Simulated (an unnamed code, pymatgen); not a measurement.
# Powder patterns of CaCo3 with pymatgen

Wanted: positions, intensities and indices of the lines of CaCo3. A made-up structure: cell and coordinates come from a PBEsol relaxation of a made-up starting structure.

Library: pymatgen 2026.9.24; kinematic powder X-ray diffraction, neutral independent atoms without anomalous dispersion, Lorentz-polarisation factor of an unpolarised beam without monochromator. For the neutron runs: kinematic powder neutron diffraction, constant wavelength, bound coherent scattering lengths of natural elements, Lorentz factor 1/(sin² θ cos θ), nuclear scattering alone.

## Run 1: Mo Kα1 X-rays, λ = 0.7093 Å

sample.cif:

```cif
data_sample
_cell_length_a 6.17814
_cell_length_b 6.17814
_cell_length_c 3.93731
_cell_angle_alpha 90.0000
_cell_angle_beta 90.0000
_cell_angle_gamma 120.0000
_space_group_name_H-M_alt 'P6_3/mmc'
_space_group_IT_number 194
loop_
_space_group_symop_operation_xyz
  'x,y,z'
  '-x,-y,-z'
  'x-y,x,z+1/2'
  '-x+y,-x,-z+1/2'
  '-y,x-y,z'
  'y,-x+y,-z'
  '-x,-y,z+1/2'
  'x,y,-z+1/2'
  '-x+y,-x,z'
  'x-y,x,-z'
  'y,-x+y,z+1/2'
  '-y,x-y,-z+1/2'
  '-y,-x,-z+1/2'
  'y,x,z+1/2'
  '-x,-x+y,-z'
  'x,x-y,z'
  '-x+y,y,-z+1/2'
  'x-y,-y,z+1/2'
  'y,x,-z'
  '-y,-x,z'
  'x,x-y,-z+1/2'
  '-x,-x+y,z+1/2'
  'x-y,-y,-z'
  '-x+y,y,z'
loop_
_atom_site_label
_atom_site_type_symbol
_atom_site_fract_x
_atom_site_fract_y
_atom_site_fract_z
_atom_site_occupancy
  Co1 Co 0.25117 0.12558 0.750000 1
  Ca1 Ca 0.666667 0.333333 0.250000 1
```

run.py:

```python
from pymatgen.analysis.diffraction.xrd import XRDCalculator
from pymatgen.io.cif import CifParser

s = CifParser("sample.cif", occupancy_tolerance=1.01).parse_structures(primitive=False)[0]
print(s.composition.formula, "|", len(s), "sites | density %.3f g/cm^3" % s.density)
calc = XRDCalculator(wavelength="MoKa1")
pat = calc.get_pattern(s, two_theta_range=(0, 35))
print("two_theta,d_spacing,intensity,reflections")
for tt, d, i, hkls in zip(pat.x, pat.d_hkls, pat.y, pat.hkls):
    if i < 0.1:
        continue
    print(f"{tt:.3f},{d:.4f},{i:.2f}," + " ".join("(" + " ".join(map(str, h["hkl"])) + ")x%d" % h["multiplicity"] for h in hkls))
```

```console
$ python run.py
```

```text
Ca2 Co6 | 8 sites | density 5.534 g/cm^3
two_theta,d_spacing,intensity,reflections
7.601,5.3504,75.55,(1 0 -1 0)x6
12.842,3.1712,1.19,(1 0 -1 1)x12
13.185,3.0891,1.19,(2 -1 -1 0)x6
15.236,2.6752,23.00,(2 0 -2 0)x6
18.446,2.2128,100.00,(2 0 -2 1)x12
20.201,2.0223,19.98,(3 -1 -2 0)x12
20.757,1.9687,23.59,(0 0 0 2)x2
22.134,1.8476,9.91,(1 0 -1 2)x12
22.741,1.7989,11.25,(3 -1 -2 1)x24
22.940,1.7835,2.15,(3 0 -3 0)x6
24.669,1.6602,0.34,(2 -1 -1 2)x12
25.219,1.6246,33.15,(3 0 -3 1)x12
25.849,1.5856,9.65,(2 0 -2 2)x12
26.549,1.5445,7.11,(4 -2 -2 0)x6
27.654,1.4839,0.40,(4 -1 -3 0)x12
29.122,1.4106,12.50,(3 -1 -2 2)x24
29.595,1.3886,16.14,(4 -1 -3 1)x24
30.750,1.3376,2.64,(4 0 -4 0)x6
31.129,1.3217,1.59,(3 0 -3 2)x12
32.523,1.2665,0.97,(4 0 -4 1)x12
33.587,1.2275,9.61,(5 -2 -3 0)x12
33.938,1.2152,6.09,(4 -2 -2 2)x12
34.829,1.1850,0.36,(4 -1 -3 2)x24
```

Time and hardware: 1.2 s on 4 threads of Intel(R) Xeon(R) Platinum 8488C (Sapphire Rapids), with other jobs on the host, peak memory 0.17 GiB.

23 lines are printed; the strongest is 201 at 18.45° (d = 2.213 Å).

## Run 2: Mo Kα1 X-rays, λ = 0.7093 Å

Changes to sample.cif:

```diff
@@ -43 +43 @@
-  Co1 Co 0.25117 0.12558 0.750000 1
+  Co1 Co 0.25117 0.12558 0.750000 0.98
```

```console
$ python run.py
```

```text
Ca2 Co5.88 | 8 sites | density 5.444 g/cm^3
two_theta,d_spacing,intensity,reflections
7.601,5.3504,73.84,(1 0 -1 0)x6
12.842,3.1712,1.34,(1 0 -1 1)x12
13.185,3.0891,1.31,(2 -1 -1 0)x6
15.236,2.6752,23.02,(2 0 -2 0)x6
18.446,2.2128,100.00,(2 0 -2 1)x12
20.201,2.0223,20.00,(3 -1 -2 0)x12
20.757,1.9687,23.55,(0 0 0 2)x2
22.134,1.8476,9.70,(1 0 -1 2)x12
22.741,1.7989,10.83,(3 -1 -2 1)x24
22.940,1.7835,2.05,(3 0 -3 0)x6
24.669,1.6602,0.38,(2 -1 -1 2)x12
25.219,1.6246,32.85,(3 0 -3 1)x12
25.849,1.5856,9.65,(2 0 -2 2)x12
26.549,1.5445,7.16,(4 -2 -2 0)x6
27.654,1.4839,0.42,(4 -1 -3 0)x12
29.122,1.4106,12.52,(3 -1 -2 2)x24
29.595,1.3886,16.24,(4 -1 -3 1)x24
30.750,1.3376,2.64,(4 0 -4 0)x6
31.129,1.3217,1.52,(3 0 -3 2)x12
32.523,1.2665,1.00,(4 0 -4 1)x12
33.587,1.2275,9.46,(5 -2 -3 0)x12
33.938,1.2152,6.13,(4 -2 -2 2)x12
34.829,1.1850,0.37,(4 -1 -3 2)x24
```

Run time: 1.2 s on 4 threads of Intel(R) Xeon(R) Platinum 8488C (Sapphire Rapids) (shared host), peak memory 0.17 GiB.

23 lines are printed; the strongest is 201 at 18.45° (d = 2.213 Å), with vacancies on the Co site 1, x = 0.02.

## Run 3: Mo Kα1 X-rays, λ = 0.7093 Å

Changes to sample.cif:

```diff
@@ -43 +43 @@
-  Co1 Co 0.25117 0.12558 0.750000 0.98
+  Co1 Co 0.25117 0.12558 0.750000 0.95
```

```console
$ python run.py
```

```text
Ca2 Co5.7 | 8 sites | density 5.309 g/cm^3
two_theta,d_spacing,intensity,reflections
7.601,5.3504,71.22,(1 0 -1 0)x6
12.842,3.1712,1.61,(1 0 -1 1)x12
13.185,3.0891,1.51,(2 -1 -1 0)x6
15.236,2.6752,23.06,(2 0 -2 0)x6
18.446,2.2128,100.00,(2 0 -2 1)x12
20.201,2.0223,20.04,(3 -1 -2 0)x12
20.757,1.9687,23.49,(0 0 0 2)x2
22.134,1.8476,9.37,(1 0 -1 2)x12
22.741,1.7989,10.21,(3 -1 -2 1)x24
22.940,1.7835,1.90,(3 0 -3 0)x6
24.669,1.6602,0.44,(2 -1 -1 2)x12
25.219,1.6246,32.39,(3 0 -3 1)x12
25.849,1.5856,9.67,(2 0 -2 2)x12
26.549,1.5445,7.23,(4 -2 -2 0)x6
27.654,1.4839,0.44,(4 -1 -3 0)x12
29.122,1.4106,12.54,(3 -1 -2 2)x24
29.595,1.3886,16.39,(4 -1 -3 1)x24
30.750,1.3376,2.64,(4 0 -4 0)x6
31.129,1.3217,1.41,(3 0 -3 2)x12
32.523,1.2665,1.04,(4 0 -4 1)x12
33.587,1.2275,9.23,(5 -2 -3 0)x12
33.938,1.2152,6.20,(4 -2 -2 2)x12
34.829,1.1850,0.39,(4 -1 -3 2)x24
```

Run time: 1.2 s on 4 threads of Intel(R) Xeon(R) Platinum 8488C (Sapphire Rapids), with other jobs on the host, peak memory 0.17 GiB.

23 lines are printed; the strongest is 201 at 18.45° (d = 2.213 Å), with vacancies on the Co site 1, x = 0.05.

## Run 4: Mo Kα1 X-rays, λ = 0.7093 Å

Changes to sample.cif:

```diff
@@ -43 +43 @@
-  Co1 Co 0.25117 0.12558 0.750000 0.95
+  Co1 Co 0.25117 0.12558 0.750000 0.8
```

```console
$ python run.py
```

```text
Ca2 Co4.8 | 8 sites | density 4.632 g/cm^3
two_theta,d_spacing,intensity,reflections
7.601,5.3504,56.88,(1 0 -1 0)x6
12.842,3.1712,3.65,(1 0 -1 1)x12
13.185,3.0891,2.97,(2 -1 -1 0)x6
15.236,2.6752,23.29,(2 0 -2 0)x6
18.446,2.2128,100.00,(2 0 -2 1)x12
20.201,2.0223,20.25,(3 -1 -2 0)x12
20.757,1.9687,23.13,(0 0 0 2)x2
22.134,1.8476,7.56,(1 0 -1 2)x12
22.741,1.7989,6.92,(3 -1 -2 1)x24
22.940,1.7835,1.16,(3 0 -3 0)x6
24.669,1.6602,0.89,(2 -1 -1 2)x12
25.219,1.6246,29.73,(3 0 -3 1)x12
25.849,1.5856,9.75,(2 0 -2 2)x12
26.549,1.5445,7.67,(4 -2 -2 0)x6
27.654,1.4839,0.58,(4 -1 -3 0)x12
29.122,1.4106,12.66,(3 -1 -2 2)x24
29.595,1.3886,17.29,(4 -1 -3 1)x24
30.750,1.3376,2.67,(4 0 -4 0)x6
31.129,1.3217,0.86,(3 0 -3 2)x12
32.310,1.2746,0.20,(1 0 -1 3)x12
32.523,1.2665,1.31,(4 0 -4 1)x12
33.587,1.2275,7.95,(5 -2 -3 0)x12
33.938,1.2152,6.57,(4 -2 -2 2)x12
34.829,1.1850,0.52,(4 -1 -3 2)x24
```

Run time: 1.2 s on 4 threads of Intel(R) Xeon(R) Platinum 8488C (Sapphire Rapids), with other jobs on the host, peak memory 0.17 GiB.

24 lines are printed; the strongest is 201 at 18.45° (d = 2.213 Å), with vacancies on the Co site 1, x = 0.2.

## Run 5: neutrons of λ = 1.909 Å

Changes to sample.cif:

```diff
@@ -43 +43 @@
-  Co1 Co 0.25117 0.12558 0.750000 0.8
+  Co1 Co 0.25117 0.12558 0.750000 1
```

Changes to run.py:

```diff
@@ -1 +1 @@
-from pymatgen.analysis.diffraction.xrd import XRDCalculator
+from pymatgen.analysis.diffraction.neutron import NDCalculator
@@ -6,2 +6,2 @@
-calc = XRDCalculator(wavelength="MoKa1")
-pat = calc.get_pattern(s, two_theta_range=(0, 35))
+calc = NDCalculator(wavelength=1.909, debye_waller_factors={"Co": 0.9, "Ca": 1.28})
+pat = calc.get_pattern(s, two_theta_range=(10, 80))
```

```console
$ python run.py
```

```text
Ca2 Co6 | 8 sites | density 5.534 g/cm^3
two_theta,d_spacing,intensity,reflections
20.553,5.3504,4.70,(1 0 -1 0)x6
35.034,3.1712,22.40,(1 0 -1 1)x12
35.997,3.0891,15.30,(2 -1 -1 0)x6
41.807,2.6752,21.02,(2 0 -2 0)x6
51.108,2.2128,100.00,(2 0 -2 1)x12
56.328,2.0223,23.43,(3 -1 -2 0)x12
58.005,1.9687,23.79,(0 0 0 2)x2
62.213,1.8476,1.26,(1 0 -1 2)x12
64.093,1.7989,0.30,(3 -1 -2 1)x24
64.714,1.7835,0.45,(3 0 -3 0)x6
70.191,1.6602,8.58,(2 -1 -1 2)x12
71.965,1.6246,24.41,(3 0 -3 1)x12
74.024,1.5856,15.03,(2 0 -2 2)x12
76.338,1.5445,15.84,(4 -2 -2 0)x6
```

Run time: 1.2 s on 4 threads of Intel(R) Xeon(R) Platinum 8488C (Sapphire Rapids), with other jobs on the host, peak memory 0.17 GiB.

14 lines are printed; the strongest is 201 at 51.11° (d = 2.213 Å).

**Reading.** The cell of run 1 is hexagonal, P6_3/mmc. In the true structure no condition holds for general hkl: the lattice is primitive. Further conditions: hhl: l=2n (conditions on zones mark glide planes, those on rows screw axes). Absences alone leave P31c, P-31c, P6_3mc, P-62c and P6_3/mmc; intensities must choose among them. pymatgen writes hexagonal indices with four numbers and prints one member of each family of equal d, which need not be the member that the centring allows; its multiplicities count absent members too.

[Logs are printed without paths, hosts, clocks, repeated set-up lines and the standing remarks that a program may print on its own settings, such as how far it seeks lower states.]

[A formula made up here can match a known compound.]
